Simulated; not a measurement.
# Resistivity from frozen vibrations: Ru(0001) with 2 thermally displaced layers, 2x2, part 2 of 2

Wanted: the phonon-limited resistivity of Ru at 80 K by the Landauer route.

unnamed code; plane-wave DFT, PBE, PAW files; ballistic transport by layer matching (Landauer), zero bias; PAW set soft_1.

So far. Step 3 (With 6 displaced layers): Over the solved energies the transmission per spin lies between 4.94 and 5.38, out of 5.5 channels of the lead on average (up to 6.06).

### 4. With 10 displaced layers

Each atom of 10 layers is moved at random, by amounts drawn from a normal law 0.0259 Å wide in each direction from the Debye model (600 K) at 80 K. A fresh draw is used; the growth of the resistance with length is what counts.

System of this step: Ru(0001) with 10 thermally displaced layers, 2x2. The cell holds 80 atoms: 80 Ru. Cell: a = 5.412 Å, b = 5.412 Å, c = 42.819 Å, α = 90.0°, β = 90.0°, γ = 120.0°. It derives from Ru. Regions: lead, 40 atoms (40 Ru); scattering region, 40 atoms (40 Ru). The structure is stacked along c, and the current runs across the ab planes.

Input file input.yaml:

```yaml
crystal:
  lattice:
    - [5.4116, 0.0, 0.0]
    - [-2.7058, 4.6865830751, 0.0]
    - [0.0, 0.0, 42.819]
  atoms:
    - { symbol: Ru, position: [0.1666666667, 0.3333333333, 0.025] }
    - { symbol: Ru, position: [0.1666666667, 0.8333333333, 0.025] }
    - { symbol: Ru, position: [0.6666666667, 0.3333333333, 0.025] }
    - { symbol: Ru, position: [0.6666666667, 0.8333333333, 0.025] }
    - { symbol: Ru, position: [0.3333333333, 0.1666666667, 0.075] }
    - { symbol: Ru, position: [0.3333333333, 0.6666666667, 0.075] }
    - { symbol: Ru, position: [0.8333333333, 0.1666666667, 0.075] }
    - { symbol: Ru, position: [0.8333333333, 0.6666666667, 0.075] }
    - { symbol: Ru, position: [0.1666666667, 0.3333333333, 0.125] }
    - { symbol: Ru, position: [0.1666666667, 0.8333333333, 0.125] }
    - { symbol: Ru, position: [0.6666666667, 0.3333333333, 0.125] }
    - { symbol: Ru, position: [0.6666666667, 0.8333333333, 0.125] }
    - { symbol: Ru, position: [0.3333333333, 0.1666666667, 0.175] }
    - { symbol: Ru, position: [0.3333333333, 0.6666666667, 0.175] }
    - { symbol: Ru, position: [0.8333333333, 0.1666666667, 0.175] }
    - { symbol: Ru, position: [0.8333333333, 0.6666666667, 0.175] }
    - { symbol: Ru, position: [0.1666666667, 0.3333333333, 0.225] }
    - { symbol: Ru, position: [0.1666666667, 0.8333333333, 0.225] }
    - { symbol: Ru, position: [0.6666666667, 0.3333333333, 0.225] }
    - { symbol: Ru, position: [0.6666666667, 0.8333333333, 0.225] }
    - { symbol: Ru, position: [0.3305851073, 0.1683076441, 0.2749899542] }
    - { symbol: Ru, position: [0.3303307338, 0.6626103803, 0.2752340863] }
    - { symbol: Ru, position: [0.8345491047, 0.1661531403, 0.2748659966] }
    - { symbol: Ru, position: [0.825845293, 0.6639816492, 0.2757292609] }
    - { symbol: Ru, position: [0.1617797292, 0.3253822722, 0.3258066287] }
    - { symbol: Ru, position: [0.1750240324, 0.8449757311, 0.3250377866] }
    - { symbol: Ru, position: [0.6604624686, 0.325338381, 0.3258002186] }
    - { symbol: Ru, position: [0.6766892902, 0.8287995304, 0.3246088559] }
    - { symbol: Ru, position: [0.333891913, 0.1620808921, 0.374836456] }
    - { symbol: Ru, position: [0.3321901894, 0.667726804, 0.3756617833] }
    - { symbol: Ru, position: [0.8359763254, 0.17174156, 0.3747461904] }
    - { symbol: Ru, position: [0.828996714, 0.6548578217, 0.374123552] }
    - { symbol: Ru, position: [0.1688437633, 0.3300740969, 0.4253505403] }
    - { symbol: Ru, position: [0.1729118998, 0.8406359239, 0.4254907433] }
    - { symbol: Ru, position: [0.6712223934, 0.3327166026, 0.4245779086] }
    - { symbol: Ru, position: [0.661820081, 0.8306379979, 0.4243170539] }
    - { symbol: Ru, position: [0.3304593893, 0.1661554327, 0.4751520915] }
    - { symbol: Ru, position: [0.3264004863, 0.6560426835, 0.4749563072] }
    - { symbol: Ru, position: [0.8374057564, 0.1726559337, 0.4753493005] }
    - { symbol: Ru, position: [0.8282566833, 0.6626694434, 0.4762153429] }
    - { symbol: Ru, position: [0.1753428087, 0.343447883, 0.5262871822] }
    - { symbol: Ru, position: [0.1638177847, 0.8354610721, 0.5252769475] }
    - { symbol: Ru, position: [0.6708395844, 0.3363261136, 0.5251221357] }
    - { symbol: Ru, position: [0.6633505449, 0.8250354302, 0.5249000202] }
    - { symbol: Ru, position: [0.330105772, 0.1673630129, 0.574717383] }
    - { symbol: Ru, position: [0.3385533775, 0.6711902015, 0.5751865948] }
    - { symbol: Ru, position: [0.8351021701, 0.1671799862, 0.5747293203] }
    - { symbol: Ru, position: [0.8311778925, 0.6639293467, 0.575234526] }
    - { symbol: Ru, position: [0.1683393261, 0.3365436483, 0.6241968739] }
    - { symbol: Ru, position: [0.1688066752, 0.8291211671, 0.6245561495] }
    - { symbol: Ru, position: [0.6641666206, 0.3302219118, 0.625175976] }
    - { symbol: Ru, position: [0.6609673183, 0.8274268964, 0.6244887388] }
    - { symbol: Ru, position: [0.3397305339, 0.1669110935, 0.6742942647] }
    - { symbol: Ru, position: [0.3290768642, 0.658073593, 0.6760817367] }
    - { symbol: Ru, position: [0.8273640317, 0.1693106891, 0.6753286046] }
    - { symbol: Ru, position: [0.8272273726, 0.6683250131, 0.6756027591] }
    - { symbol: Ru, position: [0.169623759, 0.334774856, 0.7255736991] }
    - { symbol: Ru, position: [0.1683652382, 0.8351913197, 0.7249234069] }
    - { symbol: Ru, position: [0.6670889774, 0.3281343218, 0.725478596] }
    - { symbol: Ru, position: [0.661238205, 0.8273099481, 0.7252207815] }
    - { symbol: Ru, position: [0.3333333333, 0.1666666667, 0.775] }
    - { symbol: Ru, position: [0.3333333333, 0.6666666667, 0.775] }
    - { symbol: Ru, position: [0.8333333333, 0.1666666667, 0.775] }
    - { symbol: Ru, position: [0.8333333333, 0.6666666667, 0.775] }
    - { symbol: Ru, position: [0.1666666667, 0.3333333333, 0.825] }
    - { symbol: Ru, position: [0.1666666667, 0.8333333333, 0.825] }
    - { symbol: Ru, position: [0.6666666667, 0.3333333333, 0.825] }
    - { symbol: Ru, position: [0.6666666667, 0.8333333333, 0.825] }
    - { symbol: Ru, position: [0.3333333333, 0.1666666667, 0.875] }
    - { symbol: Ru, position: [0.3333333333, 0.6666666667, 0.875] }
    - { symbol: Ru, position: [0.8333333333, 0.1666666667, 0.875] }
    - { symbol: Ru, position: [0.8333333333, 0.6666666667, 0.875] }
    - { symbol: Ru, position: [0.1666666667, 0.3333333333, 0.925] }
    - { symbol: Ru, position: [0.1666666667, 0.8333333333, 0.925] }
    - { symbol: Ru, position: [0.6666666667, 0.3333333333, 0.925] }
    - { symbol: Ru, position: [0.6666666667, 0.8333333333, 0.925] }
    - { symbol: Ru, position: [0.3333333333, 0.1666666667, 0.975] }
    - { symbol: Ru, position: [0.3333333333, 0.6666666667, 0.975] }
    - { symbol: Ru, position: [0.8333333333, 0.1666666667, 0.975] }
    - { symbol: Ru, position: [0.8333333333, 0.6666666667, 0.975] }
kpoints:
  mp_grid: { grid: [5, 5, 1] }
hamiltonian:
  xc: pbe
  pseudopotentials: { kind: paw, paw: { folder: soft_1 } }
scf:
  occupations: { method: fermi_dirac, width: 0.1 }
output:
  transmission:
    leads: [[0, 8]]
    kmesh: [10, 10]
    e_range: [-0.05, 0.05]
    de: 0.05
  write_potential: true
  write_density: true
  volumetric_format: npy
```

Run with:

```
$ dft run input.yaml --threads 4 --pin off --max-ram 15360MiB --backend cpu --events-out ev --progress --plain --runs-dir out
```

Numbers of over 12 decimals in the logs are rounded to 6 here.

The program printed:

```text
[...]
Crystal: 80 atoms, lattice volume = 1085.972 Å³
Basis set: ecut = 420 eV, 21185 PW (Γ)
Bands: 768, of which v1, the nominal top of the filled ones, is band 640 counted from 1 (639 counted from 0)
Symmetry: 1 space group operations
[...]
k-points: 13 of 25 (time reversal used)
[...]
SCF iter   1: F=—  HF=-470348.100038 eV  |F-HF|=—  |Δ(HF+E_count)|=         —  Δρ=1.22e-1  dr2=1.56e2  ethr=3.10e-3  ⟨swp⟩=5.0  Hψ=32479  notcnv=0  defer=24
[...]
SCF iter   9: F=-470298.579529 eV  HF=-470298.579529 eV  |F-HF|=6.40e-9  |Δ(HF+E_count)|=   5.36e-9  Δρ=6.35e-7  dr2=8.39e-9  ethr=7.81e-12  ⟨swp⟩=2.0  Hψ=17657  notcnv=0
SCF 1 converged in 9 iterations: F = -470298.579529 eV  dr2 = 8.39e-9
[...]
transmission: 417 of 4160 steps passed
transmission: 832 of 4160 steps passed
[...]
transmission: 4160 of 4160 steps passed
SCF converged after 9 iterations
Free energy (F): -470298.579529 eV
[...]
Internal energy: -470296.014301 eV  (E = F + TS)
E sigma→0 (E₀):  -470297.296915 eV
Entropy (-TS):   -2.565228 eV (-32.065 meV/atom)
Fermi energy:    23.358399 eV
[...]
--- Band table (eV; the first three rows and the last of 13) ---
  k-point 0: bands = [... 636 lower, 24.2399, 24.2467, 24.3884, 24.3910, 24.3969, 24.4087, 24.4144, 24.4182, ... 124 higher]
  k-point 1: bands = [... 636 lower, 23.5956, 23.6064, 23.6244, 23.8163, 23.8224, 23.8305, 23.8347, 23.8753, ... 124 higher]
  k-point 2: bands = [... 636 lower, 23.1389, 23.1466, 23.1510, 23.1686, 23.1821, 23.1919, 23.2832, 23.2965, ... 124 higher]
  k-point 12: bands = [... 636 lower, 23.1669, 23.3038, 23.3250, 23.3304, 23.3395, 23.3476, 23.3599, 23.3781, ... 124 higher]
--- Transmission ---
  basis      : 223 plane waves across, 80 finite elements along
  points     : 52, standing for a mesh of 10 x 10
[...]
channels       : 5.280000e0 a spin
[...]
junction   : crystal 0 to crystal 0, 0.70 to 39.24 Å
    transmission   : 4.787126e0 a spin
[...]
```

The job ended after 29 min (4 threads of Arm Neoverse V1, shared host; peak memory 8.4 GiB; 1.9 h of CPU time).

Numbers from this step:

```
free energy                                   : -470298.5795 eV
energy at zero smearing                       : -470297.2969 eV
Fermi energy                                  : 23.36 eV
transmission per spin nearest the Fermi level : 4.787
step of the lead's potential                  : 2.2 meV
```

Per spin. The transmission, zone mean by energy, zero at the Fermi level:

```
energy (eV)  transmission, zone mean
    -0.0500                     4.77
     0.0000                     4.79
     0.0500                     5.08
```

Over the solved energies the transmission per spin lies between 4.77 and 5.08, out of 5.44 channels of the lead on average (up to 5.88).

### 5. Resistance against length

This step: plane-wave DFT, PBE, PAW files; ballistic transport by layer matching (Landauer), zero bias; resistivity from the slope of the area resistance; PAW set soft_1.

This step gave:

| Quantity | Value |
| --- | --- |
| resistivity | 3.487 µΩ cm |
| intercept | -0.003075 fΩ m² |
| scatter about the fit | 0.003346 fΩ m² |

Resistance, by row:

```
run  length (Å)      T  channels N  RA (fΩ m²)
 n2       4.282  5.239        5.32    0.009491
 n6       12.85  5.102         5.5     0.04646
n10       21.41  4.879        5.44     0.06922
```

Area resistance against length of the displaced region:

```
length of the displaced region (Å)  area resistance (fΩ m²)
                              4.28                  0.00949
                             12.85                   0.0465
                             21.41                   0.0692
```

The area resistance goes from 0.0095 to 0.069 fΩ m² between 4.3 and 21.4 Å, a slope of 3.5 µΩ cm.

By hand from the end points: (0.06922 − 0.009491) fΩ m² / (21.41 − 4.28) Å = 3.5 µΩ cm, since 1 fΩ m² per Å is 1000 µΩ cm.

### 6. Results

* resistivity from the slope: 3.49 µΩ cm
* area resistance over 4.28 Å: 0.00949 fΩ m²
* area resistance over 12.8 Å: 0.0465 fΩ m²
* area resistance over 21.4 Å: 0.0692 fΩ m²

In words: The slope gives 3.5 µΩ cm. The points scatter by 0.0033 fΩ m² about the line, with one random draw a length in a 2x2 cell, so the slope is a rough value. The mean square of the displacements drawn is 0.69, 0.93 and 0.79 of the nominal one at the three lengths; with each resistance scaled back by that, the slope is 4.3 µΩ cm, the value used below. The lead's own channel count moves between the runs (5.32, 5.5 and 5.44), which shifts RA and the slope too. Read with a model of isotropic scattering on a spherical Fermi surface and the lead's 1.6×10¹⁵ S/m², this slope means a mean free path near 126 Å; over these lengths the model's slope is 1.17 times its bulk resistivity, which would be 3.7 µΩ cm. This far under the Debye temperature the model doesn't describe a real metal: frozen displacements count zero-point motion as scattering and turn electrons through all angles, while in the metal the short-wave phonons freeze out.

[Logs are printed without paths, hosts, clocks, repeated set-up lines and the standing remarks that a program may print on its own settings, such as how far it seeks lower states.]

[Hosts, paths, dates, database ids (printed as entryN), source tags and the programs' standing remarks are cut or masked in the printed files.]
